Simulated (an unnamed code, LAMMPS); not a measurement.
## Finding the fault: liquid ZrO2 at 3073 K (126 atoms)

Program: the unnamed code. The cell: 84 O and 42 Zr.

File input.yaml:

```yaml
crystal:
  lattice:
    - [12.28163, 0.0, 0.0]
    - [0.0, 12.28163, 0.0]
    - [0.0, 0.0, 12.28163]
  atoms:
    - { symbol: O, position: [0.05788, 0.51539, 0.82184] }
    - { symbol: O, position: [0.72915, 0.49771, 0.9372] }
    - { symbol: O, position: [0.41887, 0.3433, 0.6855] }
    - { symbol: O, position: [0.85943, 0.70711, 0.49919] }
    - { symbol: O, position: [0.80076, 0.71528, 0.04691] }
    - { symbol: O, position: [0.48977, 0.31156, 0.46843] }
    - { symbol: O, position: [0.64201, 0.918, 0.00149] }
    - { symbol: O, position: [0.27994, 0.19021, 0.50356] }
    - { symbol: O, position: [0.3492, 0.17052, 0.86255] }
    - { symbol: O, position: [0.10855, 0.31261, 0.18344] }
    - { symbol: O, position: [0.64303, 0.25421, 0.0406] }
    - { symbol: O, position: [0.20927, 0.97418, 0.43517] }
    - { symbol: O, position: [0.40283, 0.67774, 0.63477] }
    - { symbol: O, position: [0.58348, 0.53876, 0.64216] }
    - { symbol: O, position: [0.96063, 0.89167, 0.4194] }
    - { symbol: O, position: [0.25513, 0.12245, 0.28699] }
    - { symbol: O, position: [0.28749, 0.83102, 0.58522] }
    - { symbol: O, position: [0.55765, 0.47252, 0.12544] }
    [... 102 atom lines left out ...]
    - { symbol: Zr, position: [0.82989, 0.51635, 0.36262] }
    - { symbol: Zr, position: [0.71218, 0.82332, 0.67937] }
    - { symbol: Zr, position: [0.10315, 0.92669, 0.04348] }
    - { symbol: Zr, position: [0.6752, 0.2829, 0.38253] }
    - { symbol: Zr, position: [0.1002, 0.13616, 0.24123] }
    - { symbol: Zr, position: [0.92934, 0.13372, 0.99126] }
kpoints:
  mp_grid: { grid: [1, 1, 1] }
hamiltonian:
  xc: pbe
scf:
  occupations: { method: gaussian, width: 0.025 }
  eigensolver: { kind: { support_functions: { accuracy: medium, radius: 2.0 } } }
  max_iter: 75
output:
  forces: true
```

Launch:

```
$ dft run input.yaml --threads 4 --pin off --max-ram 8192MiB --backend cpu --events-out ev --progress --plain --runs-dir out
```

Output:

```text
Warning: scf.eigensolver.kind.support_functions: disabling space-group detection — the functions' gradient is summed over unrotated k-points, so no spatial operation reduces the k-mesh or symmetrises the density; time reversal is kept, so that k and −k are solved as one point where they differ and the mesh holds both, and exact exchange and, on two spinor components, a DFT+U term hold to it where the run has them: [...]
Warning: basis.ecutwfc = 464 eV, auto-derived: no grid that the accuracy of the support functions lays serves the files at the lower one that their records recommend; a deck with other species or settings can derive another value
settings of this run that can trade accuracy for cost: scf.eigensolver.kind.support_functions [...]
Engine: dft, aarch64-unknown-linux-gnu
Pseudopotentials: kind: paw
Pseudopotential: O, paw, valence charge 6, recommended cutoff 420 eV (normal), O.paw
Pseudopotential: Zr, paw, valence charge 12, recommended cutoff 420 eV (normal), Zr.paw
[... 5 lines on functional and potentials left out ...]
Error: SCF: the radius of support functions is under 3.56 Å, the least for these sites at the functions' level (scf.eigensolver.kind.support_functions.accuracy). Use scf.eigensolver.kind: auto, or type scf.eigensolver.kind.support_functions.radius at least as long, [...]
```

Wall time 4.4 s (4 threads of Arm Neoverse N1, shared host); peak memory 0.36 GiB.

What is at fault here, and what would mend it?

A radius far too short: support_functions.accuracy = "medium" and support_functions.radius = 2.0.

The fix is to leave the radius at the level's default.

The run ended with an error.

[Logs are printed without paths, hosts, clocks, repeated set-up lines and the standing remarks that a program may print on its own settings, such as how far it seeks lower states.]

[Hosts, paths, dates, database ids (printed as entryN), source tags and the programs' standing remarks are cut or masked in the printed files.]
